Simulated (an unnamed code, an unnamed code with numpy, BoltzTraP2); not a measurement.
# Strain and the band edges of CeSi (invented, started as zincblende), part 2 of 2

What does a small strain do to the gap and valleys of CeSi (invented, started as zincblende)? The cell was relaxed beforehand at this level; its volume lies 29.4 % under that of the starting entry.

unnamed code; DFT PBE, scalar-relativistic, plane waves, PAW.

So far. Step 7 (Strained cell: along z, -0.5 %): The run ends at a pressure of 0.20 GPa.

## 9. Strained cell: shear along [111], -0.5 %

The opposite sign, so that central differences cancel the even orders.

The cell differs from the one that the last finished run ended in (a 4.647 → 4.600 Å, b 4.647 → 4.600 Å, c 4.647 → 4.600 Å, α 59.3 → 60.7°, β 59.3 → 60.7°, γ 59.3 → 60.7°).

The input, input.yaml:

```yaml
crystal:
  lattice:
    - [-0.0326926523, 3.2529189068, 3.2529189068]
    - [3.2529189068, -0.0326926523, 3.2529189068]
    - [3.2529189068, 3.2529189068, -0.0326926523]
  atoms:
    - { symbol: Ce, position: [0.0, 0.0, 0.0] }
    - { symbol: Si, position: [0.75, 0.75, 0.75] }
kpoints:
  mp_grid: { grid: [8, 8, 8] }
hamiltonian:
  xc: pbe
scf:
  occupations: { method: gaussian, width: 0.01 }
  n_extra_bands: 7
output:
  forces: true
  stress: true
  eigenvalues: true
  eigenstates:
    kpoints:
      - [0.0, 0.0, 0.0]
      - [0.0, 0.5, 0.5]
      - [0.5, 0.0, 0.5]
      - [0.5, 0.5, 0.0]
      - [0.0, 0.5, 0.0]
      - [0.5, 0.0, 0.0]
      - [0.0, 0.0, 0.5]
      - [0.5, 0.5, 0.5]
      - [0.0, 0.5, 0.5]
      - [0.5, 0.0, 0.5]
      - [0.5, 0.5, 0.0]
  write_potential: true
  volumetric_format: npy
relax:
  adjacent_minimum: "off"
  f_tol: 0.002
  max_steps: 30
```

Launch:

```console
dft run input.yaml --threads 2 --pin off --max-ram 5120MiB --backend cpu --events-out ev --progress --plain --runs-dir out
```

Numbers of over 12 decimals in the logs are rounded to 6 here.

What it wrote:

```text
[...]
Crystal: 2 atoms, lattice volume = 69.879 Å³
Basis set: ecut = 420 eV, 1375 PW (Γ), exchange–correlation on 64×64×64 points (8 copies of the dense FFT grid, shifted against one another)
Bands: 15, of which v1, the nominal top of the filled ones, is band 8 counted from 1 (7 counted from 0)
Symmetry: 6 space group operations
[...]
k-point 64: bands = [... 4 lower, 0.5247, 5.4756, 5.7992, 5.7992, 6.8562, 6.8762, 6.8762, 6.9126, ... 3 higher]
--- Relaxed structure (3 steps of the walk, 3 accepted, 0 SCFs on fresh bases) ---
  F+E_penalty+E_count = -7210.91777001 eV   max|allowed force component| = 1.888e-4 eV/Å
  atoms:
    - { symbol: Ce, position: [0.00126784, 0.00126784, 0.00126784] }
    - { symbol: Si, position: [0.748732, 0.748732, 0.748732] }
[key lines of the parts left out:]
SCF converged after 6 iterations
Free energy (F): -7210.917770 eV
Fermi energy:    6.617434 eV
P = ⅓ Tr σ = -0.0081 GPa (-0.081 kbar)
```

Wall time 15 s (2 threads of Arm Neoverse V1, shared host); peak memory 0.41 GiB.

From the run's Fermi level; bands 1 to 8 are filled. Levels at the listed points:

| k1 | k2 | k3 | band 6 (eV) | band 7 (eV) | band 8 (eV) | band 9 (eV) | band 10 (eV) | band 11 (eV) |
| --- | --- | --- | --- | --- | --- | --- | --- | --- |
| 0 | 0 | 0 | -1.187 | -1.187 | -1.117 | 0.1318 | 0.3581 | 0.3611 |
| 0 | 0.5 | 0.5 | -2.104 | -0.1334 | -0.1322 | 0.215 | 0.3016 | 0.3112 |
| 0.5 | 0 | 0.5 | -2.104 | -0.1334 | -0.1322 | 0.215 | 0.3016 | 0.3112 |
| 0.5 | 0.5 | 0 | -2.104 | -0.1334 | -0.1322 | 0.215 | 0.3016 | 0.3112 |
| 0 | 0.5 | 0 | -1.211 | -0.7901 | -0.7734 | 0.2336 | 0.2658 | 0.2687 |
| 0.5 | 0 | 0 | -1.211 | -0.7901 | -0.7734 | 0.2336 | 0.2658 | 0.2687 |
| 0 | 0 | 0.5 | -1.211 | -0.7901 | -0.7734 | 0.2336 | 0.2658 | 0.2687 |
| 0.5 | 0.5 | 0.5 | -1.142 | -0.8182 | -0.8182 | 0.2388 | 0.2587 | 0.2587 |
| 0 | 0.5 | 0.5 | -2.104 | -0.1334 | -0.1322 | 0.215 | 0.3016 | 0.3112 |
| 0.5 | 0 | 0.5 | -2.104 | -0.1334 | -0.1322 | 0.215 | 0.3016 | 0.3112 |
| 0.5 | 0.5 | 0 | -2.104 | -0.1334 | -0.1322 | 0.215 | 0.3016 | 0.3112 |

The relaxation ends 0.9 meV an atom lower, with a largest force component of 1.9e-4 eV/Å.

## 10. Deformation potentials

Levels of different cells share no zero. Differences between bands need none; single edges are taken against the potential at the nuclei and a deep semicore band.

This step: DFT PBE, scalar-relativistic, plane waves, PAW (unnamed code with numpy post-processing).

Numbers from this step:

```
bulk modulus                            : 40 GPa
conduction volume potential             : 1.183 eV, from the deepest semicore band
valence volume potential                : 1.119 eV, from the deepest semicore band
C11                                     : 33.7 GPa
C12                                     : 43.1 GPa
C44                                     : -0.7 GPa
Ξu of the X valleys                     : 0.42 eV, Herring-Vogt Xi_u of that conduction valley
Ξu of the L valleys                     : -0.379 eV, Herring-Vogt Xi_u of that conduction valley
volume deformation potential of the gap : 0.064 eV, dE_gap/dlnV
pressure coefficient of the gap         : -1.6 meV/GPa
```

Central differences at +-0.005; hydro per unit volume strain; trig: xy = yz = xz; mean over a degenerate set; potential at the nuclei: smooth potential under a Gaussian of 0.2 Å, mean over atoms; neither reference gives absolute potentials. Deformation, by row:

| strain | band | point | kx (Å⁻¹) | ky (Å⁻¹) | kz (Å⁻¹) | dE/d(strain), from the electrostatic potential at the nuclei (eV) | the same from the deepest semicore band (eV) | lowest branch less the mean (eV) | highest branch less the mean (eV) |
| --- | --- | --- | --- | --- | --- | --- | --- | --- | --- |
| hydro | conduction | Γ | 0 | 0 | 0 | -0.117 | 1.183 | - | - |
| hydro | conduction | X | -0.961 | 0 | 0 | -0.477 | 0.823 | - | - |
| hydro | conduction | L | -0.48 | 0.48 | -0.48 | -0.452 | 0.849 | - | - |
| hydro | valence | X | -0.961 | 0 | 0 | -0.182 | 1.119 | 0 | 0 |
| zz | conduction | Γ | 0 | 0 | 0 | -0.117 | 1.183 | - | - |
| zz | conduction | X | -0.961 | 0 | 0 | -0.617 | 0.683 | - | - |
| zz | conduction | X | 0 | 0 | -0.961 | -0.197 | 1.103 | - | - |
| zz | conduction | L | -0.48 | 0.48 | -0.48 | -0.452 | 0.849 | - | - |
| zz | valence | X | -0.961 | 0 | 0 | -0.163 | 1.137 | -0.041 | 0.041 |
| zz | valence | X | 0 | 0 | -0.961 | -0.217 | 1.083 | 0 | 0 |
| trig | conduction | Γ | 0 | 0 | 0 | -0.003 | -0.002 | - | - |
| trig | conduction | X | -0.961 | 0 | 0 | -0.002 | -0.001 | - | - |
| trig | conduction | L | -0.48 | 0.48 | -0.48 | 0.245 | 0.246 | - | - |
| trig | conduction | L | -0.48 | -0.48 | -0.48 | -0.766 | -0.765 | - | - |
| trig | valence | X | -0.961 | 0 | 0 | 0 | 0.001 | -0.288 | 0.288 |

One per cent more volume, by uniform scaling, moves the gap of 0.26 eV by +1 meV.

## 11. What came out

| Quantity | Value |
| --- | --- |
| bulk modulus | 40 GPa |
| conduction volume potential | 1.183 eV, from the deepest semicore band |
| valence volume potential | 1.119 eV, from the deepest semicore band |
| C11 | 33.7 GPa |
| C12 | 43.1 GPa |
| C44 | -0.7 GPa |
| Ξu of the X valleys | 0.42 eV, Herring-Vogt Xi_u of that conduction valley |
| Ξu of the L valleys | -0.379 eV, Herring-Vogt Xi_u of that conduction valley |
| volume deformation potential of the gap | 0.064 eV, dE_gap/dlnV |
| pressure coefficient of the gap | -1.6 meV/GPa |

In words: The gap changes by 0.06 eV per unit of uniform volume strain, and by -2 meV per GPa of hydrostatic pressure. The gap hardly moves with uniform scaling of the cell. Differences between bands need no reference. Shifts of a single edge depend on the reference, and neither one used here is absolute. Spin–orbit coupling is left out, which can shift and split bands of the heavier elements. The run has no spin, although the cell holds d or f elements that can carry moments. The structure was built on a prototype and is not known to exist; its stability against other structures was not tested. An elastic constant combination is negative: this structure is mechanically unstable.

[Launcher and loader lines and one remark on files are left out of these logs.]

[Logs are printed without paths, hosts, clocks, repeated set-up lines and the standing remarks that a program may print on its own settings, such as how far it seeks lower states.]

[Hosts, paths, dates, database ids (printed as entryN), source tags and the programs' standing remarks are cut or masked in the printed files.]
